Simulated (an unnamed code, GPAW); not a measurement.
# A 7-layer slab of Mo(100): work function by functional and basis

How far do functional and basis move the work function of a 7-layer slab of Mo(100)?

Method: GPAW, PAW setups; slab in vacuum, in the first sound run; inputs show where later runs differ, in GPAW 26.7.0 and the unnamed code.

Report form: the programs' logs are mostly left out.

## (1) Starting point

The cell holds 7 atoms: 7 Mo. Cell: a = 3.150 Å, b = 3.150 Å, c = 25.450 Å, α = 90.0°, β = 90.0°, γ = 90.0°. Vacuum lies along c.

## (2) Relaxing the atoms

The atoms are relaxed first, since the surface dipole, and with it the work function, follows the positions of the outer layers. The lowest 3 atoms are held at bulk positions and keep their forces.

run.py

```python
import json
import numpy as np
from ase import Atoms
from ase.constraints import FixAtoms
from ase.optimize import BFGS
from gpaw import GPAW, PW

slab = Atoms(
    ['Mo', 'Mo', 'Mo', 'Mo', 'Mo', 'Mo', 'Mo'],
    positions=[
        [0.00000, 0.00000, 8.00000],
        [1.57500, 1.57500, 9.57500],
        [0.00000, 0.00000, 11.15000],
        [1.57500, 1.57500, 12.72500],
        [0.00000, 0.00000, 14.30000],
        [1.57500, 1.57500, 15.87500],
        [0.00000, 0.00000, 17.45000]],
    cell=[[3.15, 0.0, 0.0], [0.0, 3.15, 0.0], [0.0, 0.0, 25.45]],
    pbc=[True, True, False])

slab.calc = GPAW(mode=PW(400), xc='PBE', kpts={'size': (10, 10, 1), 'gamma': True},
                 occupations={'name': 'fermi-dirac', 'width': 0.1}, nbands='160%',
                 convergence={'density': 0.0001}, maxiter=200,
                 poissonsolver={'dipolelayer': 'xy'},
                 symmetry={'tolerance': 1e-3, 'extra_ids': [1, 1, 1, 0, 0, 0, 0]}, txt='slab.txt')
result = {}
slab.set_constraint(FixAtoms([0, 1, 2]))
path = []
opt = BFGS(slab, maxstep=0.2)
opt.attach(lambda: path.append((slab.get_potential_energy(), slab.positions.tolist(), slab.get_forces().tolist())))
result['relaxed'] = bool(opt.run(fmax=0.05, steps=30))
result['path'] = path
energy = slab.get_potential_energy()
fermi = slab.calc.get_fermi_level()
v = slab.calc.get_electrostatic_potential().mean((0, 1)) - fermi
n = slab.calc.get_pseudo_density().mean((0, 1))
L = slab.cell[2, 2]
z = np.arange(len(v)) * L / len(v)
low, high = slab.positions[:, 2].min(), slab.positions[:, 2].max()
below, above = np.interp([low - 5.8, high + 5.8], z, v)
slopes = [np.interp(x, z, np.gradient(v, z)) for x in (low - 5.8, high + 5.8)]
eps = np.array([[slab.calc.get_eigenvalues(k, s) for k in range(len(slab.calc.get_ibz_k_points()))]
                for s in range(slab.calc.get_number_of_spins())]) - fermi
top, bottom = eps[eps < 0].max(), eps[eps > 0].min()
dipole = slab.get_dipole_moment()[2]
print(f'energy {energy:.4f} eV, Fermi level {fermi:.4f} eV, dipole {dipole:.5f} e A')
print(f'potential 5.8 A off the faces, from the Fermi level: lower {below:.4f} eV, upper {above:.4f} eV')
print(f'slope of the potential there: lower {slopes[0]:.5f}, upper {slopes[1]:.5f} eV/A')
print(f'nearest levels on the mesh: {top:.4f} and {bottom:.4f} eV')
print('magnetic moment', round(slab.get_magnetic_moment(), 3))
result.update(energy=energy, fermi=fermi, dipole=dipole, below=below, above=above, slopes=slopes, edges=[top, bottom],
              z=z.tolist(), v=v.tolist(), n=n.tolist(), positions=slab.positions.tolist(),
              forces=slab.get_forces(apply_constraint=False).tolist(), moments=slab.get_magnetic_moments().tolist())
json.dump(result, open('result.json', 'w'))
```

The run is started by

```console
OMP_NUM_THREADS=1 OPENBLAS_NUM_THREADS=1 python run.py
```

Run time: 27 min. Hardware: 1 thread of Arm Neoverse V1, shared host; peak memory 0.33 GiB.

Relaxation path:

| step | energy less that of the first step (eV) | largest force (eV/Å) |
| --- | --- | --- |
| 1 | 0.0000 | 1.3290 |
| 2 | -0.0445 | 1.1453 |
| 3 | -0.1134 | 0.6354 |
| 4 | -0.1260 | 0.2041 |
| 5 | -0.1273 | 0.1671 |
| 6 | -0.1291 | 0.0892 |
| 7 | -0.1296 | 0.0427 |

The atoms that moved most (Å):

| atom | dx | dy | dz | length |
| --- | --- | --- | --- | --- |
| Mo7 | 0.000 | 0.000 | -0.106 | 0.106 |
| Mo6 | 0.000 | 0.000 | 0.074 | 0.074 |
| Mo4 | 0.000 | 0.000 | 0.025 | 0.025 |
| Mo5 | 0.000 | 0.000 | 0.021 | 0.021 |

The relaxed structure:

```xyz
7
Lattice="3.1500 0.0000 0.0000 0.0000 3.1500 0.0000 0.0000 0.0000 25.4500" Properties=species:S:1:pos:R:3
Mo    0.0000    0.0000    8.0000
Mo    1.5750    1.5750    9.5750
Mo    0.0000    0.0000   11.1500
Mo    1.5750    1.5750   12.7500
Mo    0.0000    0.0000   14.3208
Mo    1.5750    1.5750   15.9489
Mo    0.0000    0.0000   17.3435
```

This step gave:

- dipole along the normal: 0.003460 e·Å
- levels nearest the Fermi level on the mesh: -0.008342, 0.01671 eV from the Fermi level
- upper work function: 3.885 eV
- lower work function: 3.963 eV

The electrostatic potential energy of an electron (without an applied field's), less the Fermi level, planar mean oscillates, so the rows of the table below give means over windows of 1.59 Å about each position, cut where the curve ends. Its maxima inside the range that stand out by 2 % of the span (Å: eV): 8.8: -7.39, 10.4: -7.92, 12.0: -7.42, 13.6: -7.86, 15.2: -7.12, 16.6: -10.6. Its minima: 8.1: -19.0, 9.5: -19.6, 11.1: -19.7, 12.7: -19.5, 14.3: -19.7, 15.9: -19.7, 17.3: -19.4.

Table of electrostatic potential energy of an electron (without an applied field's), less the Fermi level, planar mean by z; means over each step:

z (Å), electrostatic potential energy of an electron (without an applied field's), less the Fermi level, planar mean (eV) and a bar from the least value:
```
     0.80        4.0 ##############################
     2.39        4.0 ##############################
     3.98        4.0 ##############################
     5.57        3.7 ##############################
     7.16       -4.5 #################
     8.75      -13.2 ####
    10.34      -13.6 ###
    11.93      -13.2 ####
    13.52      -13.5 ###
    15.11      -12.9 ####
    16.70      -15.5 
    18.29       -3.2 ###################
    19.88        3.7 ##############################
    21.47        3.9 ##############################
    23.06        3.9 ##############################
    24.65        3.9 ##############################
```

The pseudo valence density, planar mean oscillates, so the rows of the table below give means over windows of 1.48 Å about each position, cut where the curve ends. Its maxima inside the range that stand out by 2 % of the span (Å: e/Å³): 8.1: 1.42, 9.5: 1.45, 11.2: 1.41, 12.7: 1.46, 14.4: 1.40, 15.9: 1.46, 17.4: 1.45. Its minima: 8.7: 0.504, 10.4: 0.483, 11.9: 0.476, 13.6: 0.489, 15.1: 0.457, 16.8: 0.643.

Table of pseudo valence density, planar mean by z; means over each step:

| z (Å) | pseudo valence density, planar mean (e/Å³) |
| --- | --- |
| 3.70 | 1.3e-4 |
| 5.18 | 0.00312 |
| 6.66 | 0.0981 |
| 8.14 | 0.884 |
| 9.62 | 0.920 |
| 11.10 | 0.916 |
| 12.58 | 0.912 |
| 14.06 | 0.908 |
| 15.54 | 0.884 |
| 17.02 | 0.972 |
| 18.50 | 0.170 |
| 19.98 | 0.00448 |
| 21.46 | 1.8e-4 |
| 22.94 | 7.6e-6 |

The relaxation lowered the energy of the cell by 0.130 eV (energies extrapolated to zero smearing; the optimiser's log prints free energies). The largest force left on a free atom is 0.043 eV/Å.

## (3) Plane waves, PBE

The work function is the vacuum plateau of the electrostatic potential less the Fermi level; a dipole layer lets the two faces have plateaus of their own.

run.py: that of step 2 with these lines changed.

```diff
@@ -3,4 +3,2 @@
 from ase import Atoms
-from ase.constraints import FixAtoms
-from ase.optimize import BFGS
 from gpaw import GPAW, PW
@@ -13,6 +11,6 @@
         [0.00000, 0.00000, 11.15000],
-        [1.57500, 1.57500, 12.72500],
-        [0.00000, 0.00000, 14.30000],
-        [1.57500, 1.57500, 15.87500],
-        [0.00000, 0.00000, 17.45000]],
+        [1.57500, 1.57500, 12.75000],
+        [-0.00000, -0.00000, 14.32077],
+        [1.57500, 1.57500, 15.94886],
+        [0.00000, -0.00000, 17.34355]],
     cell=[[3.15, 0.0, 0.0], [0.0, 3.15, 0.0], [0.0, 0.0, 25.45]],
@@ -22,12 +20,6 @@
                  occupations={'name': 'fermi-dirac', 'width': 0.1}, nbands='160%',
-                 convergence={'density': 0.0001}, maxiter=200,
+                 convergence={'density': 1e-05}, maxiter=200,
                  poissonsolver={'dipolelayer': 'xy'},
-                 symmetry={'tolerance': 1e-3, 'extra_ids': [1, 1, 1, 0, 0, 0, 0]}, txt='slab.txt')
+                 symmetry={'tolerance': 1e-3}, txt='slab.txt')
 result = {}
-slab.set_constraint(FixAtoms([0, 1, 2]))
-path = []
-opt = BFGS(slab, maxstep=0.2)
-opt.attach(lambda: path.append((slab.get_potential_energy(), slab.positions.tolist(), slab.get_forces().tolist())))
-result['relaxed'] = bool(opt.run(fmax=0.05, steps=30))
-result['path'] = path
 energy = slab.get_potential_energy()
```

It took 6.2 min on 1 thread; peak memory 0.33 GiB.

Numbers from this step:

```
dipole along the normal                    : 0.004330 e·Å
levels nearest the Fermi level on the mesh : -0.008502, 0.01693 eV from the Fermi level
lower work function                        : 3.964 eV
```

The electrostatic potential energy of an electron (without an applied field's), less the Fermi level, planar mean oscillates, so the rows of the table below give means over windows of 1.59 Å about each position, cut where the curve ends. Its maxima inside the range that stand out by 2 % of the span (Å: eV): 8.8: -7.39, 10.4: -7.92, 12.0: -7.42, 13.6: -7.86, 15.2: -7.12, 16.6: -10.6. Its minima: 8.1: -19.0, 9.5: -19.6, 11.1: -19.7, 12.7: -19.5, 14.3: -19.7, 15.9: -19.7, 17.3: -19.4.

Table of electrostatic potential energy of an electron (without an applied field's), less the Fermi level, planar mean by z; means over each step:

| z (Å) | electrostatic potential energy of an electron (without an applied field's), less the Fermi level, planar mean (eV) |
| --- | --- |
| 0.80 | 3.96 |
| 2.39 | 3.96 |
| 3.98 | 3.95 |
| 5.57 | 3.67 |
| 7.16 | -4.54 |
| 8.75 | -13.2 |
| 10.34 | -13.6 |
| 11.93 | -13.2 |
| 13.52 | -13.5 |
| 15.11 | -12.9 |
| 16.70 | -15.5 |
| 18.29 | -3.23 |
| 19.88 | 3.66 |
| 21.47 | 3.88 |
| 23.06 | 3.89 |
| 24.65 | 3.89 |

The pseudo valence density, planar mean oscillates, so the rows of the table below give means over windows of 1.48 Å about each position, cut where the curve ends. Its maxima inside the range that stand out by 2 % of the span (Å: e/Å³): 8.1: 1.42, 9.5: 1.45, 11.2: 1.41, 12.7: 1.46, 14.4: 1.40, 15.9: 1.46, 17.4: 1.45. Its minima: 8.7: 0.504, 10.4: 0.483, 11.9: 0.476, 13.6: 0.489, 15.1: 0.457, 16.8: 0.643.

Table of pseudo valence density, planar mean by z; means over each step:

| z (Å) | pseudo valence density, planar mean (e/Å³) |
| --- | --- |
| 3.70 | 1.3e-4 |
| 5.18 | 0.00312 |
| 6.66 | 0.0981 |
| 8.14 | 0.884 |
| 9.62 | 0.920 |
| 11.10 | 0.916 |
| 12.58 | 0.912 |
| 14.06 | 0.908 |
| 15.54 | 0.884 |
| 17.02 | 0.972 |
| 18.50 | 0.170 |
| 19.98 | 0.00448 |
| 21.46 | 1.8e-4 |
| 22.94 | 7.7e-6 |

Force by atom:

| atom | x (eV/Å) | y (eV/Å) | z (eV/Å) | size |
| --- | --- | --- | --- | --- |
| Mo1 | 0.00 | 0.00 | 1.31 | 1.31 |
| Mo2 | 0.00 | 0.00 | -1.14 | 1.14 |
| Mo3 | 0.00 | 0.00 | -0.09 | 0.09 |
| Mo4 | 0.00 | 0.00 | -0.02 | 0.02 |
| Mo5 | 0.00 | 0.00 | -0.02 | 0.02 |
| Mo6 | 0.00 | 0.00 | -0.04 | 0.04 |
| Mo7 | 0.00 | 0.00 | -0.01 | 0.01 |

The potential is flat to 3.8e-4 eV/Å where it is read, so the vacuum is wide enough.

## (4) Self-consistent run: xc = "revPBE"

The same geometry under revPBE, to see how far the functional moves the levels against the vacuum.

run.py: that of step 3 with these lines changed.

```diff
@@ -18,3 +18,3 @@
 
-slab.calc = GPAW(mode=PW(400), xc='PBE', kpts={'size': (10, 10, 1), 'gamma': True},
+slab.calc = GPAW(mode=PW(400), xc='revPBE', kpts={'size': (10, 10, 1), 'gamma': True},
                  occupations={'name': 'fermi-dirac', 'width': 0.1}, nbands='160%',
```

Wall time 6.7 min (1 thread); peak memory 0.33 GiB.

This step gave:

```yaml
dipole_along_the_normal: 0.004477 e·Å
levels_nearest_the_fermi_level_on_the_mesh: -0.01169, 0.006784 eV from the Fermi level
upper_work_function: 3.729 eV
lower_work_function: 3.810 eV
```

The electrostatic potential energy of an electron (without an applied field's), less the Fermi level, planar mean oscillates, so the rows of the table below give means over windows of 1.59 Å about each position, cut where the curve ends. Its maxima inside the range that stand out by 2 % of the span (Å: eV): 8.8: -7.44, 10.4: -7.97, 12.0: -7.48, 13.6: -7.91, 15.2: -7.17, 16.6: -10.6. Its minima: 8.1: -19.0, 9.5: -19.6, 11.1: -19.8, 12.7: -19.6, 14.3: -19.7, 15.9: -19.8, 17.3: -19.4.

Electrostatic potential energy of an electron (without an applied field's), less the Fermi level, planar mean against z; means over each step:

z (Å), electrostatic potential energy of an electron (without an applied field's), less the Fermi level, planar mean (eV) and a bar from the least value:
```
     0.80        3.8 ##############################
     2.39        3.8 ##############################
     3.98        3.8 ##############################
     5.57        3.5 ##############################
     7.16       -4.6 #################
     8.75      -13.2 ####
    10.34      -13.6 ###
    11.93      -13.2 ####
    13.52      -13.6 ###
    15.11      -12.9 ####
    16.70      -15.6 
    18.29       -3.3 ###################
    19.88        3.5 ##############################
    21.47        3.7 ##############################
    23.06        3.7 ##############################
    24.65        3.7 ##############################
```

The pseudo valence density, planar mean oscillates, so the rows of the table below give means over windows of 1.48 Å about each position, cut where the curve ends. Its maxima inside the range that stand out by 2 % of the span (Å: e/Å³): 8.1: 1.42, 9.5: 1.45, 11.2: 1.41, 12.7: 1.46, 14.4: 1.40, 15.9: 1.46, 17.4: 1.45. Its minima: 8.7: 0.503, 10.4: 0.483, 11.9: 0.476, 13.6: 0.488, 15.1: 0.456, 16.8: 0.643.

Pseudo valence density, planar mean against z; means over each step:

| z (Å) | pseudo valence density, planar mean (e/Å³) |
| --- | --- |
| 3.70 | 1.3e-4 |
| 5.18 | 0.00302 |
| 6.66 | 0.0979 |
| 8.14 | 0.884 |
| 9.62 | 0.920 |
| 11.10 | 0.916 |
| 12.58 | 0.912 |
| 14.06 | 0.908 |
| 15.54 | 0.884 |
| 17.02 | 0.972 |
| 18.50 | 0.170 |
| 19.98 | 0.00435 |
| 21.46 | 1.8e-4 |
| 22.94 | 8.2e-6 |

Force by atom:

| atom | x (eV/Å) | y (eV/Å) | z (eV/Å) | size |
| --- | --- | --- | --- | --- |
| Mo1 | 0.00 | 0.00 | 1.15 | 1.15 |
| Mo2 | 0.00 | 0.00 | -1.14 | 1.14 |
| Mo3 | 0.00 | 0.00 | -0.08 | 0.08 |
| Mo4 | 0.00 | 0.00 | -0.02 | 0.02 |
| Mo5 | 0.00 | 0.00 | -0.02 | 0.02 |
| Mo6 | 0.00 | 0.00 | -0.05 | 0.05 |
| Mo7 | 0.00 | 0.00 | 0.17 | 0.17 |

The upper face's work function is 3.729 eV, against 3.885 eV in the first plane-wave PBE run at this geometry.

## (5) OptPBE vdW: xc = "optPBE-vdW"

The same geometry under optPBE-vdW, to see how far the functional moves the levels against the vacuum (the van der Waals functionals take revPBE setups).

run.py: that of step 4 with these lines changed.

```diff
@@ -18,3 +18,3 @@
 
-slab.calc = GPAW(mode=PW(400), xc='revPBE', kpts={'size': (10, 10, 1), 'gamma': True},
+slab.calc = GPAW(mode=PW(400), xc='optPBE-vdW', kpts={'size': (10, 10, 1), 'gamma': True},
                  occupations={'name': 'fermi-dirac', 'width': 0.1}, nbands='160%',
```

Elapsed: 7.2 min, on 1 thread; peak memory 0.46 GiB.

Numbers from this step:

* dipole along the normal: 0.003406 e·Å
* levels nearest the Fermi level on the mesh: -0.01153, 0.02827 eV from the Fermi level
* upper work function: 4.138 eV
* lower work function: 4.200 eV

The electrostatic potential energy of an electron (without an applied field's), less the Fermi level, planar mean oscillates, so the rows of the table below give means over windows of 1.59 Å about each position, cut where the curve ends. Its maxima inside the range that stand out by 2 % of the span (Å: eV): 8.8: -7.39, 10.4: -7.91, 12.0: -7.42, 13.6: -7.85, 15.2: -7.12, 16.6: -10.5. Its minima: 8.1: -18.9, 9.5: -19.6, 11.1: -19.7, 12.7: -19.5, 14.3: -19.6, 15.9: -19.7, 17.3: -19.3.

The electrostatic potential energy of an electron (without an applied field's), less the Fermi level, planar mean by z; means over each step:

| z (Å) | electrostatic potential energy of an electron (without an applied field's), less the Fermi level, planar mean (eV) |
| --- | --- |
| 0.80 | 4.20 |
| 2.39 | 4.20 |
| 3.98 | 4.19 |
| 5.57 | 3.86 |
| 7.16 | -4.46 |
| 8.75 | -13.1 |
| 10.34 | -13.6 |
| 11.93 | -13.1 |
| 13.52 | -13.5 |
| 15.11 | -12.9 |
| 16.70 | -15.5 |
| 18.29 | -3.15 |
| 19.88 | 3.87 |
| 21.47 | 4.13 |
| 23.06 | 4.14 |
| 24.65 | 4.14 |

The upper face's work function is 4.138 eV, against 3.885 eV in the first plane-wave PBE run at this geometry.

## (6) Self-consistent run: xc = "LDA"

The same geometry under LDA, to see how far the functional moves the levels against the vacuum.

run.py: that of step 5 with these lines changed.

```diff
@@ -18,3 +18,3 @@
 
-slab.calc = GPAW(mode=PW(400), xc='optPBE-vdW', kpts={'size': (10, 10, 1), 'gamma': True},
+slab.calc = GPAW(mode=PW(400), xc='LDA', kpts={'size': (10, 10, 1), 'gamma': True},
                  occupations={'name': 'fermi-dirac', 'width': 0.1}, nbands='160%',
```

Wall time 6.5 min (1 thread); peak memory 0.33 GiB.

Numbers from this step:

- dipole along the normal: 0.003923 e·Å
- levels nearest the Fermi level on the mesh: -0.001605, 0.01245 eV from the Fermi level
- upper work function: 4.209 eV
- lower work function: 4.281 eV

The electrostatic potential energy of an electron (without an applied field's), less the Fermi level, planar mean oscillates, so the rows of the table below give means over windows of 1.59 Å about each position, cut where the curve ends. Its maxima inside the range that stand out by 2 % of the span (Å: eV): 8.8: -7.09, 10.4: -7.62, 12.0: -7.13, 13.6: -7.56, 15.2: -6.82, 16.6: -10.3. Its minima: 8.1: -18.7, 9.5: -19.4, 11.1: -19.5, 12.7: -19.3, 14.3: -19.4, 15.9: -19.5, 17.3: -19.1.

Electrostatic potential energy of an electron (without an applied field's), less the Fermi level, planar mean against z; means over each step:

| z (Å) | electrostatic potential energy of an electron (without an applied field's), less the Fermi level, planar mean (eV) |
| --- | --- |
| 0.80 | 4.28 |
| 2.39 | 4.28 |
| 3.98 | 4.27 |
| 5.57 | 4.00 |
| 7.16 | -4.26 |
| 8.75 | -12.9 |
| 10.34 | -13.3 |
| 11.93 | -12.9 |
| 13.52 | -13.2 |
| 15.11 | -12.6 |
| 16.70 | -15.3 |
| 18.29 | -2.95 |
| 19.88 | 3.99 |
| 21.47 | 4.20 |
| 23.06 | 4.21 |
| 24.65 | 4.21 |

The upper face's work function is 4.209 eV, against 3.885 eV in the first plane-wave PBE run at this geometry.

## (7) Real-space grid: mode = "fd"

A real-space grid is a second complete basis, so it checks the plane-wave result.

run.py: that of step 6 with these lines changed.

```diff
@@ -3,3 +3,3 @@
 from ase import Atoms
-from gpaw import GPAW, PW
+from gpaw import GPAW
 
@@ -18,3 +18,3 @@
 
-slab.calc = GPAW(mode=PW(400), xc='LDA', kpts={'size': (10, 10, 1), 'gamma': True},
+slab.calc = GPAW(mode='fd', h=0.18, xc='PBE', kpts={'size': (10, 10, 1), 'gamma': True},
                  occupations={'name': 'fermi-dirac', 'width': 0.1}, nbands='160%',
```

Wall time 39 min (1 thread); peak memory 1.4 GiB.

Numbers from this step:

| Property | Result |
| --- | --- |
| dipole along the normal | 0.004271 e·Å |
| levels nearest the Fermi level on the mesh | -0.008260, 0.01698 eV from the Fermi level |
| upper work function | 3.885 eV |
| lower work function | 3.963 eV |

The electrostatic potential energy of an electron (without an applied field's), less the Fermi level, planar mean oscillates, so the rows of the table below give means over windows of 1.55 Å about each position, cut where the curve ends. Its maxima inside the range that stand out by 2 % of the span (Å: eV): 8.8: -7.41, 10.4: -7.88, 11.9: -7.46, 13.5: -7.80, 15.2: -7.15, 16.6: -10.6. Its minima: 8.0: -19.1, 9.5: -19.6, 11.2: -19.7, 12.7: -19.5, 14.4: -19.6, 16.0: -19.8, 17.4: -19.3.

Table of electrostatic potential energy of an electron (without an applied field's), less the Fermi level, planar mean by z; means over each step:

| z (Å) | electrostatic potential energy of an electron (without an applied field's), less the Fermi level, planar mean (eV) |
| --- | --- |
| 0.78 | 3.96 |
| 2.33 | 3.96 |
| 3.88 | 3.96 |
| 5.43 | 3.75 |
| 6.98 | -2.10 |
| 8.53 | -13.0 |
| 10.08 | -13.5 |
| 11.63 | -13.2 |
| 13.18 | -13.4 |
| 14.73 | -13.0 |
| 16.28 | -14.9 |
| 17.83 | -9.29 |
| 19.38 | 3.24 |
| 20.93 | 3.86 |
| 22.48 | 3.88 |
| 24.03 | 3.88 |

The upper face's work function is 3.885 eV, against 3.885 eV in the first plane-wave PBE run at this geometry.

(Part 1 of 2 ends here.)

[Logs are printed without paths, hosts, clocks, repeated set-up lines and the standing remarks that a program may print on its own settings, such as how far it seeks lower states.]

[Hosts, paths, dates, database ids (printed as entryN), source tags and the programs' standing remarks are cut or masked in the printed files.]
